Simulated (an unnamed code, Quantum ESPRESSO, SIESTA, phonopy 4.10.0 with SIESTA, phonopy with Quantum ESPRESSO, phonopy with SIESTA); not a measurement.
# CsSnH3 (Pm-3m): converging finite-displacement phonons, part 3 of 3

Which setting is enough for the force constants of CsSnH3 (Pm-3m)?

Quantum ESPRESSO 7.5; DFT PBE, plane waves, GBRV ultrasoft pseudopotentials (first level; the others are named where they enter).

So far, highest optical zone-centre mode (no LO-TO term) (cm⁻¹): step 5 (from forces to phonons, Quantum ESPRESSO PBE (own cell)) 612; step 10 (from forces to phonons, shift 0.001 Å) 666; step 13 (force constants by phonopy, shift 0.005 Å) 666; step 16 (force constants by phonopy, shift 0.05 Å) 669; step 19 (from forces to phonons, shift 0.1 Å) 672.

The structure was built from a prototype and need not be the compound's stable phase.

### 21. Displaced cells, shift 0.2 Å

Level of this step: DFT PBE, numerical atomic orbitals (SZP), PseudoDojo norm-conserving pseudopotentials converted to PSML (SIESTA).

File forces.py:

```python
import os
import numpy as np
from ase.io import read, write
from ase.units import Rydberg
from ase.calculators.siesta import Siesta
from ase.calculators.siesta.parameters import Species
from glob import glob

def calculator(label):
    return Siesta(label='siesta', directory=label, command='mpirun -n 2 siesta < PREFIX.fdf > PREFIX.out', xc='PBE', basis_set='SZP',
                  energy_shift=0.002 * Rydberg, mesh_cutoff=800 * Rydberg, spin='non-polarized', pseudo_path=os.path.abspath('pseudo'), symlink_pseudos=True,
                  species=[Species(symbol=e, basis_set='SZP', pseudopotential=e + '.psml') for e in ['Cs', 'Sn', 'H']],
                  fdf_arguments={'kgrid.MonkhorstPack': ['8 0 0 0.0', '0 8 0 0.0', '0 0 8 0.0'], 'SCF.DM.Tolerance': 1e-6, 'MaxSCFIterations': 200, 'SCF.MustConverge': True,
                                 'ElectronicTemperature': '0.1 eV', 'SCF.Mixer.Weight': 0.2, 'SCF.Mixer.History': 8, 'Diag.ParallelOverK': True,
                                 'Grid.CellSampling': ['0.5 0.5 0.0', '0.5 0.0 0.5', '0.0 0.5 0.5']})

forces = []
for name in sorted(glob('POSCAR-*')):
    atoms = read(name, format='vasp')
    atoms.calc = calculator(name.replace('POSCAR', 'disp'))
    forces.append(atoms.get_forces())
    print(name, 'energy', round(atoms.get_potential_energy(), 6), 'eV  largest force', round(float(abs(forces[-1]).max()), 5), 'eV/A', flush=True)
np.save('forces.npy', np.array(forces))
```

File POSCAR:

```
Cs Sn H 
 1.0000000000000000
     4.4834602000000014    0.0000000000000000    0.0000000000000000
     0.0000000000000000    4.4834602000000014    0.0000000000000000
     0.0000000000000000    0.0000000000000000    4.4834602000000014
 Cs  Sn  H  
   1   1   3
Direct
  0.0000000000000000  0.0000000000000000  0.0000000000000000
  0.5000000000000000  0.5000000000000000  0.5000000000000000
  0.5000000000000000  0.5000000000000000  0.0000000000000000
  0.5000000000000000  0.0000000000000000  0.5000000000000000
  0.0000000000000000  0.5000000000000000  0.5000000000000000
```

File displace.py:

```python
import phonopy
from phonopy.interface.calculator import read_crystal_structure, write_supercells_with_displacements

cell, info = read_crystal_structure('POSCAR', interface_mode='vasp')
ph = phonopy.Phonopy(cell, supercell_matrix=[1, 1, 1], primitive_matrix='P')
ph.generate_displacements(distance=0.2)
write_supercells_with_displacements('vasp', ph.supercell, ph.supercells_with_displacements)
ph.save('phonopy_disp.yaml')
print(len(ph.supercells_with_displacements), 'displaced supercells of', len(ph.supercell), 'atoms')
```

Run with:

```bash
$ python displace.py
$ python forces.py
```

The log of the run:

```text
POSCAR-001 energy -2826.841515 eV  largest force 0.5173 eV/A
POSCAR-002 energy -2826.851664 eV  largest force 0.57738 eV/A
POSCAR-003 energy -2826.920707 eV  largest force 0.47227 eV/A
```

The largest force components lie between 0.47 and 0.58 eV/Å.

### 22. From forces to phonons, shift 0.2 Å

File phonons.py:

```python
import numpy as np
import phonopy

ph = phonopy.load('phonopy_disp.yaml', produce_fc=False, is_nac=False)
f = np.load('forces.npy')
ph.forces = f - f.mean(axis=1, keepdims=True)
ph.produce_force_constants()
ph.symmetrize_force_constants()
ph.run_qpoints([[0, 0, 0]])
print('THz', np.round(ph.qpoints.frequencies[0], 3))
ph.set_irreps([0, 0, 0], degeneracy_tolerance=0.05)
ph.show_irreps()
```

Run with:

```bash
$ python phonons.py
```

The log of the run:

```text
THz [-28.229 -28.229 -28.229  -0.      0.      0.      3.008   3.008   3.008
  19.501  19.501  19.501  20.255  20.255  20.255]

-------------------------------
  Irreducible representations
-------------------------------
q-point: [0. 0. 0.]
Point group: m-3m
Point group at q-point: m-3m

Original rotation matrices:

     1         2         3         4         5         6
 --------  --------  --------  --------  --------  --------
  1  0  0  -1  0  0   0 -1  0   0  1  0  -1  0  0   1  0  0
  0  1  0   0 -1  0   1  0  0  -1  0  0   0 -1  0   0  1  0
  0  0  1   0  0 -1   0  0  1   0  0 -1   0  0  1   0  0 -1

     7         8         9        10        11        12
 --------  --------  --------  --------  --------  --------
[...]
13        14        15        16        17        18
 --------  --------  --------  --------  --------  --------
[...]
37        38        39        40        41        42
[...]
43        44        45        46        47        48
[...]
Transformation matrix:

 1.000  0.000  0.000
[...]
C2        sgd       C3        S6        C4        S4
[...]
C3        S6        C2        sgd       C3        S6
[...]
C4        S4        C3        S6        C4        S4
[...]
C3        S6        C2        sgd       C3        S6
 --------  --------  --------  --------  --------  --------
[...]
C2        sgd       C3        S6        C4        S4
 --------  --------  --------  --------  --------  --------
[...]
0  0 -1   0  0  1   0  0 -1   0  0  1   0  0 -1   0  0  1
  0 -1  0   0  1  0  -1  0  0   1  0  0   0  1  0   0 -1  0

Character table:

  1 ( -28.229): T1u
    ( 3,   0.0) ( 3, 180.0) ( 1,   0.0) ( 1, 180.0) ( 1, 180.0) ( 1,   0.0)
    ( 1,   0.0) ( 1, 180.0) ( 1, 180.0) ( 1,   0.0) ( 1, 180.0) ( 1,   0.0)
    ( 1, 180.0) ( 1,   0.0) ( 1, 180.0) ( 1,   0.0) ( 0,   0.0) ( 0,   0.0)
[...]
4 (  -0.000): T1u
[...]
7 (   3.008): T1u
[...]
10 (  19.501): T2u
[...]
13 (  20.255): T1u
[...]
( 0,   0.0) ( 0,   0.0) ( 1, 180.0) ( 1,   0.0) ( 0,   0.0) ( 0,   0.0)
    ( 1, 180.0) ( 1,   0.0) ( 0,   0.0) ( 0,   0.0) ( 1,   0.0) ( 1, 180.0)
```

The highest optical mode goes from 612 cm⁻¹ in the first run to 676 cm⁻¹ in the same cell.

### 23. The two compared: Quantum ESPRESSO PBE GBRV ultrasoft 40 (own cell) and SIESTA PBE SZP, shift 0.2 A

Worked out from the results:

```yaml
root_mean_square_difference: 143.7 cm⁻¹
largest_difference: 273.5 cm⁻¹
```

Optical modes, paired by symmetry label. Frequencies side by side, by row:

```tsv
q (reciprocal lattice)	mode	Quantum ESPRESSO PBE GBRV ultrasoft 40 (own cell) (cm⁻¹)	SIESTA PBE SZP, shift 0.2 A (cm⁻¹)
0 0 0	1	-1215	-941.6
0 0 0	2	-1215	-941.6
0 0 0	3	-1215	-941.6
0 0 0	7	81.38	100.3
0 0 0	8	81.38	100.3
0 0 0	9	81.38	100.3
0 0 0	10	592	650.5
0 0 0	11	592	650.5
0 0 0	12	592	650.5
0 0 0	13	612.3	675.6
0 0 0	14	612.3	675.6
0 0 0	15	612.3	675.6
```

The largest difference on the solved modes is 273.5 cm⁻¹, 23 % of the first level's largest frequency in size, on a mode that goes from 1215i to 942i cm⁻¹.

### 24. The ladder

Results are set side by side.

Optical modes at the zone centre, no LO-TO term. Levels:

```tsv
level	volume (Å³/atom)	highest (cm⁻¹)	median (cm⁻¹)	lowest optical (cm⁻¹)	imaginary modes
Quantum ESPRESSO PBE GBRV ultrasoft 40 (own cell)	18.02	612.3	336.7	-1215	3
SIESTA PBE SZP, shift 0.02 A	18.02	666.5	370.6	-1123	3
SIESTA PBE SZP, shift 0.001 A	18.02	666.4	370.9	-1127	3
SIESTA PBE SZP, shift 0.005 A	18.02	666.1	370.1	-1128	3
SIESTA PBE SZP, shift 0.05 A	18.02	669.3	372.7	-1104	3
SIESTA PBE SZP, shift 0.1 A	18.02	671.6	374.5	-1067	3
SIESTA PBE SZP, shift 0.2 A	18.02	675.6	375.4	-941.6	3
```

The highest mode spans 612.3 to 675.6 cm⁻¹ over the rows.

### 25. Outcome

```json
{
 "space group after relaxation": "Pm-3m",
 "highest and lowest optical mode, Quantum ESPRESSO PBE GBRV ultrasoft 40 (own cell)": "612 and -1215 cm⁻¹",
 "highest and lowest optical mode, SIESTA PBE SZP, shift 0.02 A": "666 and -1123 cm⁻¹",
 "highest and lowest optical mode, SIESTA PBE SZP, shift 0.001 A": "666 and -1127 cm⁻¹",
 "highest and lowest optical mode, SIESTA PBE SZP, shift 0.005 A": "666 and -1128 cm⁻¹",
 "highest and lowest optical mode, SIESTA PBE SZP, shift 0.05 A": "669 and -1104 cm⁻¹",
 "highest and lowest optical mode, SIESTA PBE SZP, shift 0.1 A": "672 and -1067 cm⁻¹",
 "highest and lowest optical mode, SIESTA PBE SZP, shift 0.2 A": "676 and -942 cm⁻¹",
 "highest optical zone-centre mode (no LO-TO term) (first level)": "612.3 cm⁻¹"
}
```

**Reading.** Beside shift 0.02 A, shift 0.001 A and shift 0.005 A hold all modes within the tolerance of 12 cm⁻¹, while shift 0.2 A moves one by 181.6 cm⁻¹. Against the plane-wave reference shift 0.02 A misses by 4.9 % of its largest frequency in size (root mean square), an offset that the series doesn't resolve (program, basis, potentials). With Quantum ESPRESSO PBE the optical modes of CsSnH3 at the zone centre run from 1215i to 612 cm⁻¹, so the structure is a saddle point at this level. Every level has imaginary modes at the zone centre, so this structure is a saddle point. All members share one cell. Only the limit of small shifts gives harmonic frequencies; anharmonic terms grow as the square of the shift, soonest in soft modes. Linewidths and thermal expansion are left out. Spin-orbit coupling is left out, which can matter for the heavy elements here. In a metal the frequencies hang on the k mesh and the smearing, most of all near Kohn anomalies. The structure is a hypothetical one, built on a prototype. The electrons are smeared by 0.1 eV in the forces, which acts like an electron temperature; in a metal or semimetal, modes can move by several per cent with it and with the k mesh.

[Host names and launcher messages were left out of these logs when they were recorded.]

[Logs are printed without paths, hosts, clocks, repeated set-up lines and the standing remarks that a program may print on its own settings, such as how far it seeks lower states.]

[Hosts, paths, dates, database ids (printed as entryN), source tags and the programs' standing remarks are cut or masked in the printed files.]
